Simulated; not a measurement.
# Nb(100) / 6.0 Å vacuum / W(100): current against voltage

How does Nb(100) / 6.0 Å vacuum / W(100) conduct as the bias rises, and where does the voltage fall?

Program: an electronic-structure code. Level of theory: plane-wave DFT, LDA, PAW files; density and current solved under bias between two reservoirs (Landauer), atoms on ideal sites; PAW set soft_1, in the first sound run; inputs show where later runs differ. Results are calculated unless marked as measured.

## Step 1: Set-up

The cell holds 32 atoms: 15 Nb and 17 W. Cell: a = 3.306 Å, b = 3.306 Å, c = 66.342 Å, α = 90.0°, β = 90.0°, γ = 90.0°. It derives from Nb and W. Regions: left lead, 15 atoms (15 Nb); right lead, 17 atoms (17 W). Vacuum lies along c.

## Step 2: Under bias

The density is solved on a 6×6 mesh with one point along the slab's normal, since vacuum closes the cell; the transmission takes a finer 14×14 mesh, because tunnelling weighs small parts of the zone. The current is taken at 300 K, and the energy step of 0.036 eV resolves that Fermi function; the density is filled with the wider smearing of 0.1 eV, which the coarser mesh needs. The outer part of each lead acts as a reservoir. Both signs of the bias are run because the two electrodes differ.

File input.yaml:

```yaml
crystal:
  lattice:
    - [3.3063, 0.0, 0.0]
    - [0.0, 3.3063, 0.0]
    - [0.0, 0.0, 66.3417655381]
  atoms:
    - { symbol: Nb, position: [0.0, 0.0, 0.1055142254] }
    - { symbol: Nb, position: [0.5, 0.5, 0.130432917] }
    - { symbol: Nb, position: [0.0, 0.0, 0.1553516087] }
    - { symbol: Nb, position: [0.5, 0.5, 0.1802703004] }
    - { symbol: Nb, position: [0.0, 0.0, 0.205188992] }
    - { symbol: Nb, position: [0.5, 0.5, 0.2301076837] }
    - { symbol: Nb, position: [0.0, 0.0, 0.2550263754] }
    - { symbol: Nb, position: [0.5, 0.5, 0.279945067] }
    - { symbol: Nb, position: [0.0, 0.0, 0.3048637587] }
    - { symbol: Nb, position: [0.5, 0.5, 0.3297824504] }
    - { symbol: Nb, position: [0.0, 0.0, 0.354701142] }
    - { symbol: Nb, position: [0.5, 0.5, 0.3796198337] }
    - { symbol: Nb, position: [0.0, 0.0, 0.4045385254] }
    - { symbol: Nb, position: [0.5, 0.5, 0.429457217] }
    - { symbol: Nb, position: [0.0, 0.0, 0.4543759087] }
    - { symbol: W, position: [0.0, 0.0, 0.5448166733] }
    - { symbol: W, position: [0.5, 0.5, 0.5666709921] }
    - { symbol: W, position: [0.0, 0.0, 0.5885253109] }
    - { symbol: W, position: [0.5, 0.5, 0.6103796298] }
    - { symbol: W, position: [0.0, 0.0, 0.6322339486] }
    - { symbol: W, position: [0.5, 0.5, 0.6540882675] }
    - { symbol: W, position: [0.0, 0.0, 0.6759425863] }
    - { symbol: W, position: [0.5, 0.5, 0.6977969051] }
    - { symbol: W, position: [0.0, 0.0, 0.719651224] }
    - { symbol: W, position: [0.5, 0.5, 0.7415055428] }
    - { symbol: W, position: [0.0, 0.0, 0.7633598616] }
    - { symbol: W, position: [0.5, 0.5, 0.7852141805] }
    - { symbol: W, position: [0.0, 0.0, 0.8070684993] }
    - { symbol: W, position: [0.5, 0.5, 0.8289228181] }
    - { symbol: W, position: [0.0, 0.0, 0.850777137] }
    - { symbol: W, position: [0.5, 0.5, 0.8726314558] }
    - { symbol: W, position: [0.0, 0.0, 0.8944857746] }
kpoints:
  mp_grid: { grid: [6, 6, 1] }
hamiltonian:
  xc: lda
  pseudopotentials: { kind: paw, paw: { folder: soft_1 }, xc_functional: pbe }
scf:
  occupations: { method: fermi_dirac, width: 0.1 }
  max_iter: 80
output:
  current_voltage:
    leads: [[6, 8], [22, 24]]
    bias: [0.8, -0.8, 1.6, -1.6]
    kmesh: [14, 14]
    de: 0.036
    electrode_ends: [14, 15]
  write_potential: true
  write_density: true
  volumetric_format: npy
  elf: true
```

Run with:

```
$ dft run input.yaml --threads 4 --pin off --max-ram 15360MiB --backend cpu --events-out ev --progress --plain --runs-dir out
```

Numbers of over 12 decimals in the logs are rounded to 6 here.

Output:

```text
Engine: dft, aarch64-unknown-linux-gnu
Pseudopotentials: kind: paw
Pseudopotential: Nb, paw, valence charge 13, recommended cutoff 420 eV (normal), soft_1/Nb.paw
Pseudopotential: W, paw, valence charge 14, recommended cutoff 420 eV (normal), soft_1/W.paw
Functional definition: SPW92
  exchange = slater_x
  correlation = pw_c
Crystal: 32 atoms, lattice volume = 725.223 Å³
Basis set: ecut = 420 eV, 14325 PW (Γ)
Bands: 260, of which v1, the nominal top of the filled ones, is band 217 counted from 1 (216 counted from 0)
Symmetry: 8 space group operations
Space group: P4mm (ITA 99), of the structure as read, at distance tolerance 9.0e-5 Å
k-points: 10 of 36
Non-local potential: Nb, projectors of the file, l = 0: 3, l = 1: 2, l = 2: 2, l = 3: 1
Non-local potential: W, projectors of the file, l = 0: 3, l = 1: 2, l = 2: 2, l = 3: 1
PAW form: soft (Blöchl's): semilocal exchange-correlation on the pseudo side does not see the compensation charge
PAW frozen core: Nb, regenerated for the run's functional, and the local potential with it (the file was generated under x = pbe(κ = 0.804, μ = 0.219515), c = pbe(β = 0.066725))
PAW frozen core: W, regenerated for the run's functional, and the local potential with it (the file was generated under x = pbe(κ = 0.804, μ = 0.219515), c = pbe(β = 0.066725))
PAW one-centre angular grid: Nb, 590 points (default); XC on 64 Gauss nodes
PAW one-centre angular grid: W, 590 points (default); XC on 64 Gauss nodes
Initial wavefunctions: pseudopotential atomic-orbital guess
Functional: x = slater, c = lda
SCF iter   1: F=—  HF=-238870.257675 eV  |F-HF|=—  |Δ(HF+E_count)|=         —  Δρ=7.21e-2  dr2=7.19e2  ethr=3.10e-3  ⟨swp⟩=9.1  Hψ=11570  notcnv=0  defer=1
preconditioner: auto → LDOS  [metal: Δε(μ)=0.013 eV  Ē_g=4.546 eV  σ=0.100 eV  W_gap=0.03  n_scr=192 (ndim 8)  ℏωp=18.3 eV  f_vac=0.205  D(μ)=29.63/eV (n_scr^D=256)  β→1.0]
SCF iter   2: F=—  HF=-238862.816171 eV  |F-HF|=—  |Δ(HF+E_count)|=    7.44e0  Δρ=7.02e-2  dr2=1.08e3  ethr=3.10e-3  ⟨swp⟩=10.2  Hψ=11373  notcnv=0  defer=2
SCF iter   3: F=—  HF=-238849.171958 eV  |F-HF|=—  |Δ(HF+E_count)|=    1.36e1  Δρ=2.13e-2  dr2=8.20e1  ethr=3.10e-3  ⟨swp⟩=8.5  Hψ=8897  notcnv=0  defer=6
SCF iter   4: F=—  HF=-238848.062100 eV  |F-HF|=—  |Δ(HF+E_count)|=    1.11e0  Δρ=9.15e-3  dr2=2.23e1  ethr=3.10e-3  ⟨swp⟩=5.6  Hψ=5019  notcnv=0
SCF iter   5: F=—  HF=-238847.851097 eV  |F-HF|=—  |Δ(HF+E_count)|=   2.11e-1  Δρ=1.97e-3  dr2=6.30e-1  ethr=3.10e-3  ⟨swp⟩=1.6  Hψ=2812  notcnv=0
SCF iter   6: F=—  HF=-238847.816157 eV  |F-HF|=—  |Δ(HF+E_count)|=   3.49e-2  Δρ=7.69e-4  dr2=7.44e-2  ethr=1.45e-4  ⟨swp⟩=3.6  Hψ=5208  notcnv=0
SCF iter   7: F=—  HF=-238847.815241 eV  |F-HF|=—  |Δ(HF+E_count)|=   9.16e-4  Δρ=2.08e-4  dr2=8.55e-3  ethr=1.72e-5  ⟨swp⟩=1.9  Hψ=3293  notcnv=0
SCF iter   8: F=—  HF=-238847.815071 eV  |F-HF|=—  |Δ(HF+E_count)|=   1.70e-4  Δρ=7.60e-5  dr2=6.30e-4  ethr=1.97e-6  ⟨swp⟩=2.0  Hψ=3290  notcnv=0
SCF iter   9: F=—  HF=-238847.815048 eV  |F-HF|=—  |Δ(HF+E_count)|=   2.34e-5  Δρ=2.45e-5  dr2=4.36e-5  ethr=1.46e-7  ⟨swp⟩=2.2  Hψ=3623  notcnv=0
SCF iter  10: F=—  HF=-238847.815468 eV  |F-HF|=—  |Δ(HF+E_count)|=   4.20e-4  Δρ=8.17e-6  dr2=9.72e-6  ethr=1.01e-8  ⟨swp⟩=2.7  Hψ=3627  notcnv=0
SCF iter  11: F=—  HF=-238847.815469 eV  |F-HF|=—  |Δ(HF+E_count)|=   4.57e-7  Δρ=2.55e-6  dr2=4.57e-7  ethr=2.24e-9  ⟨swp⟩=1.7  Hψ=2736  notcnv=0
SCF iter  12: F=-238847.815469 eV  HF=-238847.815469 eV  |F-HF|=1.41e-8  |Δ(HF+E_count)|=   2.65e-8  Δρ=7.26e-7  dr2=1.93e-8  ethr=2.31e-11  ⟨swp⟩=15.8  Hψ=9700  notcnv=0
SCF 1 converged in 12 iterations: F = -238847.815469 eV  dr2 = 1.93e-8
  greatest PAW one-centre occupation: 0.999 electrons in one spin orbital (limit 2), on the W atom at site 27 (counted from 0), in its partial waves of l = 0
bias +0 V, iteration  1: dr2 3.67e-1 eV, mean Fermi level 13.7661 eV
bias +0 V, iteration  2: dr2 9.78e-4 eV, mean Fermi level 13.7662 eV
bias +0 V, iteration  3: dr2 1.88e-4 eV, mean Fermi level 13.7666 eV
bias +0 V, iteration  4: dr2 5.12e-5 eV, mean Fermi level 13.7668 eV
bias +0 V, iteration  5: dr2 3.69e-6 eV, mean Fermi level 13.7669 eV
bias +0 V, iteration  6: dr2 8.12e-8 eV, mean Fermi level 13.7669 eV
bias +0.8 V, iteration  1: dr2 1.91e3 eV, mean Fermi level 13.6792 eV
bias +0.8 V, iteration  2: dr2 1.36e2 eV, mean Fermi level 13.7511 eV
bias +0.8 V, iteration  3: dr2 2.52e1 eV, mean Fermi level 13.7696 eV
bias +0.8 V, iteration  4: dr2 5.73e-2 eV, mean Fermi level 13.7725 eV
bias +0.8 V, iteration  5: dr2 2.86e-3 eV, mean Fermi level 13.7714 eV
bias +0.8 V, iteration  6: dr2 1.90e-3 eV, mean Fermi level 13.7708 eV
bias +0.8 V, iteration  7: dr2 7.88e-5 eV, mean Fermi level 13.7706 eV
bias +0.8 V, iteration  8: dr2 4.07e-6 eV, mean Fermi level 13.7705 eV
bias +0.8 V, iteration  9: dr2 3.80e-7 eV, mean Fermi level 13.7705 eV
bias +0.8 V, iteration 10: dr2 2.46e-8 eV, mean Fermi level 13.7704 eV
bias -0.8 V, iteration  1: dr2 4.49e-1 eV, mean Fermi level 13.7646 eV
bias -0.8 V, iteration  2: dr2 2.49e-1 eV, mean Fermi level 13.7629 eV
bias -0.8 V, iteration  3: dr2 6.36e-2 eV, mean Fermi level 13.7623 eV
bias -0.8 V, iteration  4: dr2 1.24e-2 eV, mean Fermi level 13.7621 eV
bias -0.8 V, iteration  5: dr2 5.73e-4 eV, mean Fermi level 13.7622 eV
bias -0.8 V, iteration  6: dr2 5.08e-5 eV, mean Fermi level 13.7621 eV
bias -0.8 V, iteration  7: dr2 3.30e-6 eV, mean Fermi level 13.7621 eV
bias -0.8 V, iteration  8: dr2 1.19e-6 eV, mean Fermi level 13.7621 eV
bias -0.8 V, iteration  9: dr2 9.09e-8 eV, mean Fermi level 13.7621 eV
bias +1.6 V, iteration  1: dr2 3.16e0 eV, mean Fermi level 13.7728 eV
bias +1.6 V, iteration  2: dr2 2.40e-1 eV, mean Fermi level 13.7760 eV
bias +1.6 V, iteration  3: dr2 1.35e-1 eV, mean Fermi level 13.7767 eV
bias +1.6 V, iteration  4: dr2 1.37e-2 eV, mean Fermi level 13.7752 eV
bias +1.6 V, iteration  5: dr2 1.35e-3 eV, mean Fermi level 13.7760 eV
bias +1.6 V, iteration  6: dr2 1.57e-4 eV, mean Fermi level 13.7764 eV
bias +1.6 V, iteration  7: dr2 7.14e-5 eV, mean Fermi level 13.7765 eV
bias +1.6 V, iteration  8: dr2 2.53e-6 eV, mean Fermi level 13.7765 eV
bias +1.6 V, iteration  9: dr2 6.48e-7 eV, mean Fermi level 13.7766 eV
bias +1.6 V, iteration 10: dr2 7.86e-8 eV, mean Fermi level 13.7766 eV
bias -1.6 V, iteration  1: dr2 1.09e0 eV, mean Fermi level 13.7610 eV
bias -1.6 V, iteration  2: dr2 2.29e-1 eV, mean Fermi level 13.7616 eV
bias -1.6 V, iteration  3: dr2 1.25e-2 eV, mean Fermi level 13.7636 eV
bias -1.6 V, iteration  4: dr2 1.61e-2 eV, mean Fermi level 13.7637 eV
bias -1.6 V, iteration  5: dr2 2.79e-3 eV, mean Fermi level 13.7643 eV
bias -1.6 V, iteration  6: dr2 1.46e-4 eV, mean Fermi level 13.7644 eV
bias -1.6 V, iteration  7: dr2 7.12e-5 eV, mean Fermi level 13.7646 eV
bias -1.6 V, iteration  8: dr2 7.26e-6 eV, mean Fermi level 13.7647 eV
bias -1.6 V, iteration  9: dr2 3.92e-7 eV, mean Fermi level 13.7647 eV
bias -1.6 V, iteration 10: dr2 3.37e-7 eV, mean Fermi level 13.7647 eV
bias -1.6 V, iteration 11: dr2 2.87e-8 eV, mean Fermi level 13.7647 eV
transmission: 134 of 1332 steps passed
transmission: 268 of 1332 steps passed
[...]
transmission: 1476 of 1476 steps passed
WARN: The output density's exchange-correlation potential varies sharply where the density is thin. Do not read a vacuum level from v_tot or v_xc, or from such a field of the output density. On a cell that repeats whose density bears no net charge and no dipole along the vacuum's axis use v_es (v_loc + v_h of the components); under efield.dipole_correction with no amplitude use v_es + v_field, which holds any externa [...]
SCF converged after 12 iterations
Free energy (F): -238847.815469 eV
Harris-Foulkes:  -238847.815469 eV  (|F-HF|=1.41e-8)
Internal energy: -238846.695324 eV  (E = F + TS)
E sigma→0 (E₀):  -238847.255396 eV
Entropy (-TS):   -1.120144 eV (-35.005 meV/atom)
Fermi energy:    13.763045 eV
--- Per-component energies (eV) ---
  E_band       = -5262.674696
  E_kinetic    = 12757.455844
  E_local      = -549864.942308  (includes V_loc(G=0)·N_el)
  E_nonlocal   = 1164.203180
  E_hartree    = 271132.423854
  E_xc         = -6973.454198
  E_vxc        = -6918.703047  (∫ρ·V_xc dr)
  E_paw        = -186124.472401  (= ΣΔE_a)
  E_vpaw       = -4665.457947  (= ΣTr[D̂ρ^β])
  E_aug_tail   = 0.003034  (compensation charges beyond the density's cutoff)
  E_ewald      = 219050.887025
  E_core_change = 11.200644  (= ΣΔE_core)
  E_smearing   = -1.120144  (= −TS)
  E_closure    = -0.000000  (closes the sum)
  Σ components = -238847.815469   (vs F -238847.815469, Δ=0.00e0)
--- Band table (eV; the first three rows and the last of 10) ---
  k-point 0: bands = [... 213 lower, 13.8937, 13.9589, 13.9589, 13.9596, 13.9596, 14.0456, 14.0456, 14.0661, ... 39 higher]
  k-point 1: bands = [... 213 lower, 13.7826, 13.8110, 13.8197, 13.8322, 13.8386, 13.8734, 13.9005, 13.9530, ... 39 higher]
  k-point 2: bands = [... 213 lower, 13.8170, 13.8616, 13.8974, 13.9604, 13.9871, 14.0046, 14.0061, 14.0245, ... 39 higher]
  k-point 9: bands = [... 213 lower, 13.9816, 14.3355, 14.3565, 14.4707, 14.5497, 14.5497, 14.5543, 14.6738, ... 39 higher]
--- Current–voltage curve ---
  leads      : [6, 8] from 7.00 to 30.14 and [22, 24] from 36.14 to 59.34 Å, reservoirs outside 21.73 and 44.58
  electrodes : end at 30.14 and 36.14 Å
  density    : 396 bands, filled at a thermal energy of 1.000e-1 eV; current at 300 K
  bias (V)   current (A)   every other point   every other energy   edges, levels   drop (V)   electrons moved   misfit (meV)   iterations
        +0      0.0000e0            0.0000e0             0.0000e0        0.0000e0     +0.000            0.00e0           57.9   6
      +0.8     4.9697e-6           5.3619e-6            4.9741e-6       7.3048e-8     +0.749           1.14e-2           68.3   10
      -0.8    -5.5235e-6          -4.7916e-6           -5.5213e-6       2.6031e-8     -0.768          -8.72e-3           44.6   9
      +1.6     9.4087e-6           8.4802e-6            9.3675e-6       1.1702e-7     +1.537           2.55e-2           93.9   10
      -1.6    -7.2822e-6          -6.1306e-6           -7.3210e-6       2.1748e-8     -1.567          -2.40e-2           41.6   11
  At 0 V the conductance is 6.6894e-6 S, 6.1193e13 S/m².
```

Run time: 45 min. Hardware: 4 threads of Arm Neoverse V1, shared host; peak memory 6.9 GiB.

The column dr2 measures how far the density is from self-consistency, as an energy; F and HF (Harris–Foulkes) agree once it is small.

Numbers from this step:

| Property | Result |
| --- | --- |
| free energy | -238847.8155 eV |
| energy at zero smearing | -238847.2554 eV |
| Fermi energy | 13.76 eV |
| conductance at 0 V | 6.12e13 S/m² |
| conductance at 0 V per cell | 0.08634 G₀ |
| current at 0.8 V | 4.97e-6 A |
| voltage drop at 0.8 V | 0.7489 V |
| current at -0.8 V | -5.52e-6 A |
| voltage drop at -0.8 V | -0.7676 V |
| current at 1.6 V | 9.41e-6 A |
| voltage drop at 1.6 V | 1.537 V |
| current at -1.6 V | -7.28e-6 A |
| voltage drop at -1.6 V | -1.567 V |
| cell area | 10.93 Å² |
| I/V at the lowest positive bias, per cell | 0.08018 G₀ |

Cell area 10.932 Å². Table of current through one cell, I by bias:

| bias (V) | current through one cell, I (μA) |
| --- | --- |
| -1.60 | -7.28 |
| -0.80 | -5.52 |
| 0.00 | 0 |
| 0.80 | 4.97 |
| 1.60 | 9.41 |

Curves for up to five of the biases; the window between the two Fermi levels is ±V/2. Table of transmission per spin, zone mean by energy, zero at the mean Fermi level; read off at these points:

| energy (eV) | 0 V | 0.8 V | -0.8 V | 1.6 V | -1.6 V |
| --- | --- | --- | --- | --- | --- |
| -1.080 | - | - | - | 0.00112 | 0.0233 |
| -0.972 | - | - | - | 0.00213 | 0.0245 |
| -0.864 | - | - | - | 0.00617 | 0.0333 |
| -0.756 | - | - | - | 0.00544 | 0.0476 |
| -0.648 | - | 0.0118 | 0.0351 | 0.00639 | 0.0550 |
| -0.540 | - | 0.0289 | 0.0365 | 0.00910 | 0.0661 |
| -0.432 | - | 0.0193 | 0.0629 | 0.0166 | 0.0338 |
| -0.324 | - | 0.0440 | 0.0577 | 0.0487 | 0.0233 |
| -0.216 | 0.0473 | 0.0647 | 0.0523 | 0.0752 | 0.0275 |
| -0.108 | 0.0682 | 0.0453 | 0.122 | 0.0516 | 0.0370 |
| -0.072 | 0.0919 | 0.0707 | 0.0829 | 0.0551 | 0.0228 |
| 0.000 | 0.0873 | 0.0840 | 0.0529 | 0.0999 | 0.0283 |
| 0.108 | 0.0867 | 0.104 | 0.0995 | 0.128 | 0.0308 |
| 0.180 | 0.109 | 0.101 | 0.121 | 0.108 | 0.0217 |
| 0.216 | 0.103 | 0.1000 | 0.129 | 0.0910 | 0.0534 |
| 0.324 | - | 0.112 | 0.120 | 0.139 | 0.119 |
| 0.432 | - | 0.129 | 0.149 | 0.0928 | 0.0681 |
| 0.540 | - | 0.166 | 0.156 | 0.114 | 0.0988 |
| 0.648 | - | 0.100 | 0.168 | 0.133 | 0.0945 |
| 0.756 | - | - | - | 0.135 | 0.0947 |
| 0.864 | - | - | - | 0.108 | 0.134 |
| 0.972 | - | - | - | 0.116 | 0.110 |
| 1.080 | - | - | - | 0.0778 | 0.129 |

Open channels of the leads at 0 V, zone mean against energy, zero at the Fermi level:

| energy (eV) | channels left | channels right |
| --- | --- | --- |
| -0.288 | 3.34 | 1.40 |
| -0.252 | 3.42 | 1.38 |
| -0.216 | 3.14 | 1.40 |
| -0.180 | 2.97 | 1.36 |
| -0.144 | 2.87 | 1.48 |
| -0.108 | 2.87 | 1.58 |
| -0.072 | 2.85 | 1.66 |
| -0.036 | 2.79 | 1.68 |
| 0.000 | 2.77 | 1.85 |
| 0.036 | 2.57 | 1.95 |
| 0.072 | 2.53 | 2.07 |
| 0.108 | 2.48 | 1.99 |
| 0.144 | 2.32 | 2.01 |
| 0.180 | 2.10 | 2 |
| 0.216 | 2.06 | 2.18 |
| 0.252 | 1.93 | 2.18 |
| 0.288 | 1.69 | 2.18 |

Table of Hartree potential energy less that at 0 V, planar mean by z:

| z (Å) | 0.8 V (eV) | -0.8 V (eV) | 1.6 V (eV) | -1.6 V (eV) |
| --- | --- | --- | --- | --- |
| 0.0 | 0.0132 | -0.0129 | 0.0364 | -0.0133 |
| 2.5 | 0.219 | -0.219 | 0.447 | -0.423 |
| 5.0 | 0.396 | -0.397 | 0.796 | -0.781 |
| 7.5 | 0.403 | -0.404 | 0.809 | -0.802 |
| 10.0 | 0.403 | -0.404 | 0.809 | -0.802 |
| 12.5 | 0.402 | -0.403 | 0.808 | -0.800 |
| 15.0 | 0.400 | -0.402 | 0.804 | -0.799 |
| 17.5 | 0.393 | -0.396 | 0.795 | -0.794 |
| 20.0 | 0.385 | -0.396 | 0.784 | -0.793 |
| 22.5 | 0.377 | -0.386 | 0.776 | -0.787 |
| 25.0 | 0.383 | -0.398 | 0.773 | -0.793 |
| 27.5 | 0.366 | -0.364 | 0.738 | -0.749 |
| 30.0 | 0.366 | -0.311 | 0.745 | -0.731 |
| 32.5 | 0.0526 | -0.0108 | 0.0801 | -0.228 |
| 35.0 | -0.351 | 0.315 | -0.727 | 0.723 |
| 37.5 | -0.368 | 0.340 | -0.745 | 0.745 |
| 40.0 | -0.373 | 0.364 | -0.763 | 0.767 |
| 42.5 | -0.368 | 0.372 | -0.763 | 0.772 |
| 45.0 | -0.366 | 0.378 | -0.754 | 0.777 |
| 47.5 | -0.379 | 0.383 | -0.762 | 0.783 |
| 50.0 | -0.389 | 0.389 | -0.779 | 0.790 |
| 52.5 | -0.394 | 0.393 | -0.786 | 0.795 |
| 55.0 | -0.397 | 0.395 | -0.790 | 0.798 |
| 57.5 | -0.396 | 0.395 | -0.790 | 0.798 |
| 60.0 | -0.399 | 0.398 | -0.797 | 0.804 |
| 62.5 | -0.301 | 0.300 | -0.591 | 0.609 |
| 65.0 | -0.0977 | 0.0976 | -0.185 | 0.207 |

Electrostatic potential energy in the ca plane at fractional y = 0.000, with atoms of Nb and W within 0.2 Å of it. With pseudopotentials it is smooth inside the atoms' cores, unlike the true potential.

Ten even steps from '0' (-47 eV) to '9' (18 eV), each cell a mean:
```
99730004899830003799999999986222268862222688
99863237999863236899999999997533589975335799
99987778999987778999999999999877899998778999
99999999999999999999999999999999999999999999
99999999999999999999999999999999999999999999
99998889999998889999999999999888999998888999
99975468999975457899999999998655689986556899
99841015899851015899999999986322379973223789
99720003899730003799999999985222268852222588
```
Columns run along c (16.0 Å, from fractional 0.38 to 0.62 of the cell; values clipped at the 3rd and 97th percentile), rows up along a (3.3 Å). Atoms in or near the plane, at fractional coordinates: Nb at (0.40, 0.00), Nb at (0.45, 0.00), W at (0.54, 0.00), W at (0.59, 0.00).

Valence density in the ca plane at fractional y = 0.000, with atoms of Nb and W within 0.2 Å of it. It is the smooth field of the valence electrons, not physical close to the nuclei.

Ten even steps from '0' (0.0 e/Å³) to '9' (5.6 e/Å³), each cell a mean:
```
00038872000037873000000000001699610016996100
00013431000013431000000000000244200002442000
00000100000000100000000000000011000000110000
00000000000000000000000000000000000000000000
00000000000000000000000000000000000000000000
00000000000000000000000000000000000000000000
00002210000001210000000000000122100001221000
00026752000026762000000000001488410014884100
00048883000038883000000000001799710017997100
```
Columns run along c (16.0 Å, from fractional 0.38 to 0.62 of the cell), rows up along a (3.3 Å). Atoms in or near the plane, at fractional coordinates: Nb at (0.40, 0.00), Nb at (0.45, 0.00), W at (0.54, 0.00), W at (0.59, 0.00).

ELF in the ca plane at fractional y = 0.000, with atoms of Nb and W within 0.2 Å of it. It is the smooth field of the valence electrons, not physical close to the nuclei.

Ten even steps from '0' (0.02) to '9' (0.72), each cell a mean:
```
43289696245379699310000001115966844348668433
65358984356348995111000001112687535535775355
66433333566533431111000001122233346542223466
55653335555665322221100001233334555554334555
55664346655676432221100001234445555555445555
55532224556653221111000001222223355553223566
65335653466435763111000001112455346533543366
54279995255369997210000001114888735437887344
43287287234387279310000001116833844348338433
```
Columns run along c (16.0 Å, from fractional 0.38 to 0.62 of the cell), rows up along a (3.3 Å). Atoms in or near the plane, at fractional coordinates: Nb at (0.40, 0.00), Nb at (0.45, 0.00), W at (0.54, 0.00), W at (0.59, 0.00).

The biased cycles converged, and the potential of a lead differs from one period to the next by at most 94 meV, more than the few hundredths of an eV wanted.

By hand: at 1.6 V the transmission averages 0.0760 per spin between −V/2 and V/2, so I ≈ G0 T V = 7.748×10⁻⁵ S × 0.0760 × 1.6 V = 9.4e-6 A, against 9.4e-6 A from the program's sum.

## Step 3: Differences of the sweep

This step: plane-wave DFT, LDA, PAW files; density and current solved under bias between two reservoirs (Landauer), differences of the sweep; PAW set soft_1.

Table of dI/dV by differences by bias:

| bias (V) | dI/dV by differences (G0 a cell) |
| --- | --- |
| -1.200 | 0.0284 |
| -0.400 | 0.0891 |
| 0.400 | 0.0802 |
| 1.200 | 0.0716 |

Rectification, by row:

| \|V\| (V) | I(+V) / \|I(-V)\| |
| --- | --- |
| 0.8 | 0.8997 |
| 1.6 | 1.292 |

(Part 1 of 2 ends here.)

[Logs are printed without paths, hosts, clocks, repeated set-up lines and the standing remarks that a program may print on its own settings, such as how far it seeks lower states.]

[Hosts, paths, dates, database ids (printed as entryN), source tags and the programs' standing remarks are cut or masked in the printed files.]
